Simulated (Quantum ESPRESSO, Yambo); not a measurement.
# Quasiparticle gap of InSe (GaSe-type monolayer) in Yambo, part 2 of 3

Wanted: ground state, empty states, screening and self-energy for InSe (GaSe-type monolayer).

Quantum ESPRESSO 7.5 and Yambo 5.3.0; PBE and many-body steps on it, plane waves. Known limits of the many-body steps: not at the basis limit; no spin-orbit coupling.

So far. Step 2 (Ground state): The gap is indirect, with the least direct gap 0.06 eV higher. Step 3 (Bands along the symmetry lines): The gap is 1.386 eV, −0.008 eV from the run before at this level.

**4. Empty states on the mesh, 6×6×1 mesh, 123 bands**

Level of this step: DFT, PBE, plane waves, norm-conserving pseudopotentials (Quantum ESPRESSO).

The sums over transitions need many empty states on a uniform mesh; this step solves for them.

Contents of pw.in:

```
&control
  calculation = 'nscf'
  prefix = 'x'
  outdir = 'o'
  pseudo_dir = 'pseudo'
/
&system
  ibrav = 0
  nat = 4
  ntyp = 2
  ecutwfc = 104.0
  nbnd = 123
  force_symmorphic = .true.
/
&electrons
  conv_thr = 1e-9
  electron_maxstep = 80
  diago_full_acc = .true.
  diago_thr_init = 5e-6
/
ATOMIC_SPECIES
  In 114.82 In.upf
  Se 78.971 Se.upf
CELL_PARAMETERS angstrom
  4.0881430588 -0.0000000002 0.0000000000
  -2.0440715292 3.5404357433 0.0000000000
  0.0000000000 0.0000000000 19.0000000000
ATOMIC_POSITIONS crystal
  In 0.3333333333 0.6666666667 0.5743530477
  In 0.3333333333 0.6666666667 0.4256469523
  Se 0.6666666667 0.3333333333 0.6413632745
  Se 0.6666666667 0.3333333333 0.3586367255
K_POINTS automatic
  6 6 1 0 0 0
```

Launch:

```
> OMP_NUM_THREADS=1 mpirun -n 8 pw.x -nk 4 -in pw.in > pw.out
```

The log of the run:

```text
[banner, memory and clock lines left out]
Program PWSCF v.7.5 starts

     Atomic positions and unit cell read from directory:
     o/x.save/

     Message from routine setup:
     using ibrav=0 with symmetry is DISCOURAGED, use correct ibrav instead

     bravais-lattice index     =            0
     lattice parameter (alat)  =       7.7255  a.u.
     unit-cell volume          =    1855.8078 (a.u.)^3
     number of atoms/cell      =            4
     number of atomic types    =            2
     number of electrons       =        90.00
     number of Kohn-Sham states=          123
     kinetic-energy cutoff     =     104.0000  Ry
     charge density cutoff     =     416.0000  Ry
     Exchange-correlation= PBE
                           (   1   4   3   4   0   0   0)

     celldm(1)=   7.725471  celldm(2)=   0.000000  celldm(3)=   0.000000
     celldm(4)=   0.000000  celldm(5)=   0.000000  celldm(6)=   0.000000

     crystal axes: (cart. coord. in units of alat)
               a(1) = (   1.000000  -0.000000   0.000000 )
               a(2) = (  -0.500000   0.866025   0.000000 )
               a(3) = (   0.000000   0.000000   4.647587 )

     reciprocal axes: (cart. coord. in units 2 pi/alat)
               b(1) = (  1.000000  0.577350 -0.000000 )
               b(2) = (  0.000000  1.154701 -0.000000 )
               b(3) = ( -0.000000 -0.000000  0.215165 )
     Pseudo is Norm-conserving + core correction, Zval = 21.0
     Generated using ONCVPSP code by D. R. Hamann
     Using radial grid of 1964 points,  6 beta functions with:
     Pseudo is Norm-conserving + core correction, Zval = 24.0
     Generated using ONCVPSP code by D. R. Hamann
     Using radial grid of 1214 points,  6 beta functions with:
     In               21.00   114.82000     In( 1.00)
     Se               24.00    78.97100     Se( 1.00)

     12 Sym. Ops. (no inversion) found

   Cartesian axes

     site n.     atom                  positions (alat units)
         1        In     tau(   1) = (  -0.0000000   0.5773503   2.6693557  )
         2        In     tau(   2) = (  -0.0000000   0.5773503   1.9782312  )
         3        Se     tau(   3) = (   0.5000000   0.2886751   2.9807915  )
         4        Se     tau(   4) = (   0.5000000   0.2886751   1.6667953  )

     number of k points=     7
                       cart. coord. in units 2pi/alat
        k(    1) = (   0.0000000   0.0000000   0.0000000), wk =   0.0555556
        k(    2) = (   0.0000000   0.1924501   0.0000000), wk =   0.3333333
        k(    3) = (   0.0000000   0.3849002   0.0000000), wk =   0.3333333
        k(    4) = (  -0.0000000  -0.5773503   0.0000000), wk =   0.1666667
        k(    5) = (   0.1666667   0.2886751   0.0000000), wk =   0.3333333
        k(    6) = (   0.1666667   0.4811252   0.0000000), wk =   0.6666667
        k(    7) = (   0.3333333   0.5773503   0.0000000), wk =   0.1111111

     Dense  grid:   265847 G-vectors     FFT dimensions: (  54,  54, 240)

     The potential is recalculated from file :
     o/x.save/charge-density

     Starting wfcs are   52 randomized atomic wfcs +   71 random wfcs

     Band Structure Calculation

     End of band structure calculation

          k = 0.0000 0.0000 0.0000 ( 33321 PWs)   bands (ev):

  -206.9681-206.9681-146.4599-146.4599-146.4599-146.4599-146.4154-146.4154
  -114.6453-114.6441 -73.1300 -73.1300 -73.1285 -73.1285 -73.1046 -73.0845
   -46.6416 -46.6416 -46.6416 -46.6416 -46.5982 -46.5982 -46.5982 -46.5982
   -46.5832 -46.5832 -13.9580 -13.7851 -13.7851 -13.7084 -13.7084 -13.7017
   -13.7017 -13.5410 -13.5410 -13.5068 -12.3680 -12.2495  -5.1579  -2.9112
[...]
[... 4 further rows ...]
[...]
25.9217  25.9217  26.2361

          k = 0.0000 0.1925 0.0000 ( 33308 PWs)   bands (ev):

  -206.9681-206.9681-146.4599-146.4599-146.4599-146.4599-146.4154-146.4154
  -114.6453-114.6441 -73.1300 -73.1300 -73.1285 -73.1285 -73.1046 -73.0845
[...]
[... 4 further rows ...]
[...]
25.1967  25.2276  25.7029

          k = 0.0000 0.3849 0.0000 ( 33214 PWs)   bands (ev):

  -206.9681-206.9681-146.4599-146.4599-146.4599-146.4599-146.4154-146.4154
  -114.6453-114.6441 -73.1301 -73.1300 -73.1286 -73.1285 -73.1046 -73.0845
[...]
14.5413  14.6129  14.8276  15.0727  15.1842  15.8015  15.8307  16.2763
     [... 4 further rows ...]
    24.0250  24.3545  24.7257  24.7568  24.8137  24.9434  25.2565  25.5577
    25.8579  26.0430  26.3640

          k =-0.0000-0.5774 0.0000 ( 33210 PWs)   bands (ev):

     [... further k-points ...]

     highest occupied, lowest unoccupied level (ev):     0.0990    1.4910

     XML data file, pseudopotentials, collected wavefunctions
```

Run time: 59 s. Hardware: 8 MPI ranks of Arm Neoverse V2, shared host; peak memory 2.1 GiB; 7.2 min of CPU time.

This step gave:

| Item | Value |
| --- | --- |
| gap | 1.392 eV |
| k of the valence top | 0, 0.1667, 0 |
| k of the conduction bottom | 0, 0, 0 |
| least direct gap | 1.457 eV |
| k points computed | 7 |
| lowest point of the top converged band, above the valence top | 25.54 eV |

On this mesh the gap is 1.392 eV.

**5. Conversion and set-up**

This step: Yambo 5.3.0; conversion and set-up on PBE, plane waves, norm-conserving pseudopotentials.

The states are converted to the many-body program's format and the q mesh is built.

Launch:

```
> (cd o/x.save; p2y > p2y.log; mv SAVE ../..); yambo > setup.log
```

The log of the run:

```text
 Yambo, version 5.3.0

 [02] CORE Variables Setup
 =========================

  [02.01] Unit cells
  ==================

  Cell kind             :  HCP
  Atoms in the cell     :  In  Se
  number of In atoms    :  2
  number of Se atoms    :  2

  List of atomic masses
  Mass of In    :  114.8200
  Mass of Se    :  78.97100

  List of atomic coordinates    : [cc]
  In1       : -0.13431E-09   4.4603       20.622      order 1
  In2       : -0.13431E-09   4.4603       15.283      order 2
  Se1       :   3.86274   2.23015  23.02802  order 3
  Se2       :   3.86274   2.23015  12.87678  order 4

  Alat factors          :   7.72547   6.69045  35.90480 [a.u.]
  Direct lattice volume :   1855.81    [a.u.]
  Direct lattice vectors:  A[ 1 ]  A[ 2 ]  A[ 3 ]
   A[ 1 ]:   1.0000     -0.56490E-10   0.0000      [iru]
    7.7255     -0.37795E-09   0.0000      [cc]
   A[ 2 ]: -0.500000  1.000000  0.000000  [iru]
  -3.862735  6.690454  0.000000  [cc]
   A[ 3 ]:  0.000000  0.000000  1.000000  [iru]
    0.00000   0.00000  35.90480  [cc]

  Recip. lattice volume :  0.133662 [a.u.]
  Recip. lattice vectors:  B[ 1 ]  B[ 2 ]  B[ 3 ]
   B[ 1 ]:  1.000000  0.500000  0.000000  [iku]
   0.813308  0.469563 -0.000000  [cc]
   B[ 2 ]:  0.56490E-10   1.0000       0.0000      [iku]
   0.45944E-10  0.93913      -0.0000      [cc]
   B[ 3 ]:  0.000000  0.000000  1.000000  [iku]
  -0.000000 -0.000000  0.174996  [cc]

  [02.02] Symmetries
  ==================

  Inversion symmetry    : yes
  Spatial inversion     : no
  Inversion index       :  13
  K-space Time-reversal : yes
  Magnetic symmetries   : no
  Time-reversal derived K-space symmetries:  13  24
  Group table correct   : yes
  Symmetries units      :  [cc]

   [S  1]:   1.0000      0.66789E-26   0.0000     -0.55053E-16   1.0000       0.0000       0.0000       0.0000       1.0000
   [S  2]:  -1.0000      0.97844E-10   0.0000      0.11298E-09   1.0000       0.0000       0.0000       0.0000      -1.0000
   [S  3]: -0.500000  0.866025  0.000000 -0.866025 -0.500000  0.000000  0.000000  0.000000  1.000000
[...]
[S  9]: -0.500000 -0.866025  0.000000  0.866025 -0.500000  0.000000  0.000000  0.000000 -1.000000
   [S 10]: -0.500000  0.866025  0.000000 -0.866025 -0.500000  0.000000  0.000000  0.000000 -1.000000
     [... 12 further rows ...]
   [S*23]: -0.500000 -0.866025 -0.000000 -0.866025  0.500000 -0.000000 -0.000000 -0.000000 -1.000000
   [S*24]: -0.500000  0.866025 -0.000000  0.866025  0.500000 -0.000000 -0.000000 -0.000000 -1.000000

  [02.03] Reciprocal space
  ========================

  nG shells         :   8078
  nG charge         :  265847
  nG WFs            :   38683
  nC WFs            :   33321
  G-vecs. in first 80 shells:  [ Number ]
     1    3    5    7    9   11   17   29   41
    43   55   67   69   81   83   95  107  109
   115  127  139  151  163  165  177  189  201
[...]
K/Q-points units:
  rlu = crystal or reduced units; cc = cartesian coordinates; iku = interal k-units

  K [1]          [rlu]:  0.000000  0.000000  0.000000
         WF components:   33321
  K [2]          [rlu]: -0.36358E-27  0.16667       0.0000
         WF components:   33308
  K [3]          [rlu]:  0.91822E-26  0.33333       0.0000
         WF components:   33214
  K [4]          [rlu]: -0.15335E-25 -0.50000       0.0000
         WF components:   33210
  K [5]          [rlu]:  0.166667  0.166667  0.000000
         WF components:   33279
  K [6]          [rlu]:  0.166667  0.333333  0.000000
         WF components:   33200
  K [7]          [rlu]:  0.333333  0.333333  0.000000
         WF components:   33288

  [02.05] Energies & Occupations
  ==============================

  [X] === General ===
  [X] Electronic Temperature                        :  0.000000  0.000000 [eV K]
  [X] Bosonic    Temperature                        :  0.000000  0.000000 [eV K]
  [X] Finite Temperature mode                       : no
  [X] El. density                                   :  0.32727E+24 [cm-3]
  [X] Fermi Level                                   :  0.099045 [eV]

  [X] === Gaps and Widths ===
  [X] Conduction Band Min                           :  1.391947 [eV]
  [X] Valence Band Max                              :  0.000000 [eV]
  [X] Filled Bands                                  :   45
  [X] Empty Bands                                   :   46  123
  [X] Direct Gap                                    :  1.457288 [eV]
  [X] Direct Gap localized at k                     :  1
  [X] Indirect Gap                                  :  1.391947 [eV]
  [X] Indirect Gap between kpts                     :  2  1
  [X] Last valence band width                       :  1.072218 [eV]
  [X] 1st conduction band width                     :  1.446375 [eV]

  E @ K [1]:  [eV]
  -207.0672 -207.0672 -146.5589 -146.5589 -146.5589 -146.5589 -146.5145 -146.5145
[...]
occ @ K [1]
[...]
E @ K [2]:  [eV]
[...]
occ @ K [2]
[...]
E @ K [3]:  [eV]
[...]
occ @ K [3]
[...]
E @ K [4]:  [eV]
[...]
occ @ K [4]
[...]
E @ K [5]:  [eV]
[...]
occ @ K [5]
[...]
E @ K [6]:  [eV]
[...]
occ @ K [6]
[...]
E @ K [7]:  [eV]
[...]
occ @ K [7]
[...]
0.000000  0.000000  0.000000  0.000000  0.000000  0.000000  0.000000  0.000000
   0.000000  0.000000  0.000000  0.000000  0.000000  0.000000  0.000000  0.000000

 [03] Transferred momenta grid and indexing
 ==========================================

 IBZ Q-points                                      :   7
 BZ  Q-points                                      :   36

 K/Q-points units:
 rlu = crystal or reduced units; cc = cartesian coordinates; iku = interal k-units

 Q [1]          [rlu]:  0.000000  0.000000  0.000000
 Q [2]          [rlu]: -0.10595E-16  0.16667       0.0000
 Q [3]          [rlu]: -0.21190E-16  0.33333       0.0000
 Q [4]          [rlu]:  0.31785E-16 -0.50000       0.0000
 Q [5]          [rlu]:  0.166667  0.166667  0.000000
 Q [6]          [rlu]:  0.166667  0.333333  0.000000
 Q [7]          [rlu]:  0.333333  0.333333  0.000000

  [03.01] X indexes
  =================

   [03.01.01] Sigma indexes
   ========================

 [06] Game Over & Game summary
```

[end of part 2 of 3]

[Paths, hosts, dates, memory and timing lines, banners, echoed tables and standing remarks are left out of the program output.]

[Logs are printed without paths, hosts, clocks, repeated set-up lines and the standing remarks that a program may print on its own settings, such as how far it seeks lower states.]

[Runs of the session that timed out or met a known fault of the program may be left out.]

[Hosts, paths, dates, database ids (printed as entryN), source tags and the programs' standing remarks are cut or masked in the printed files.]
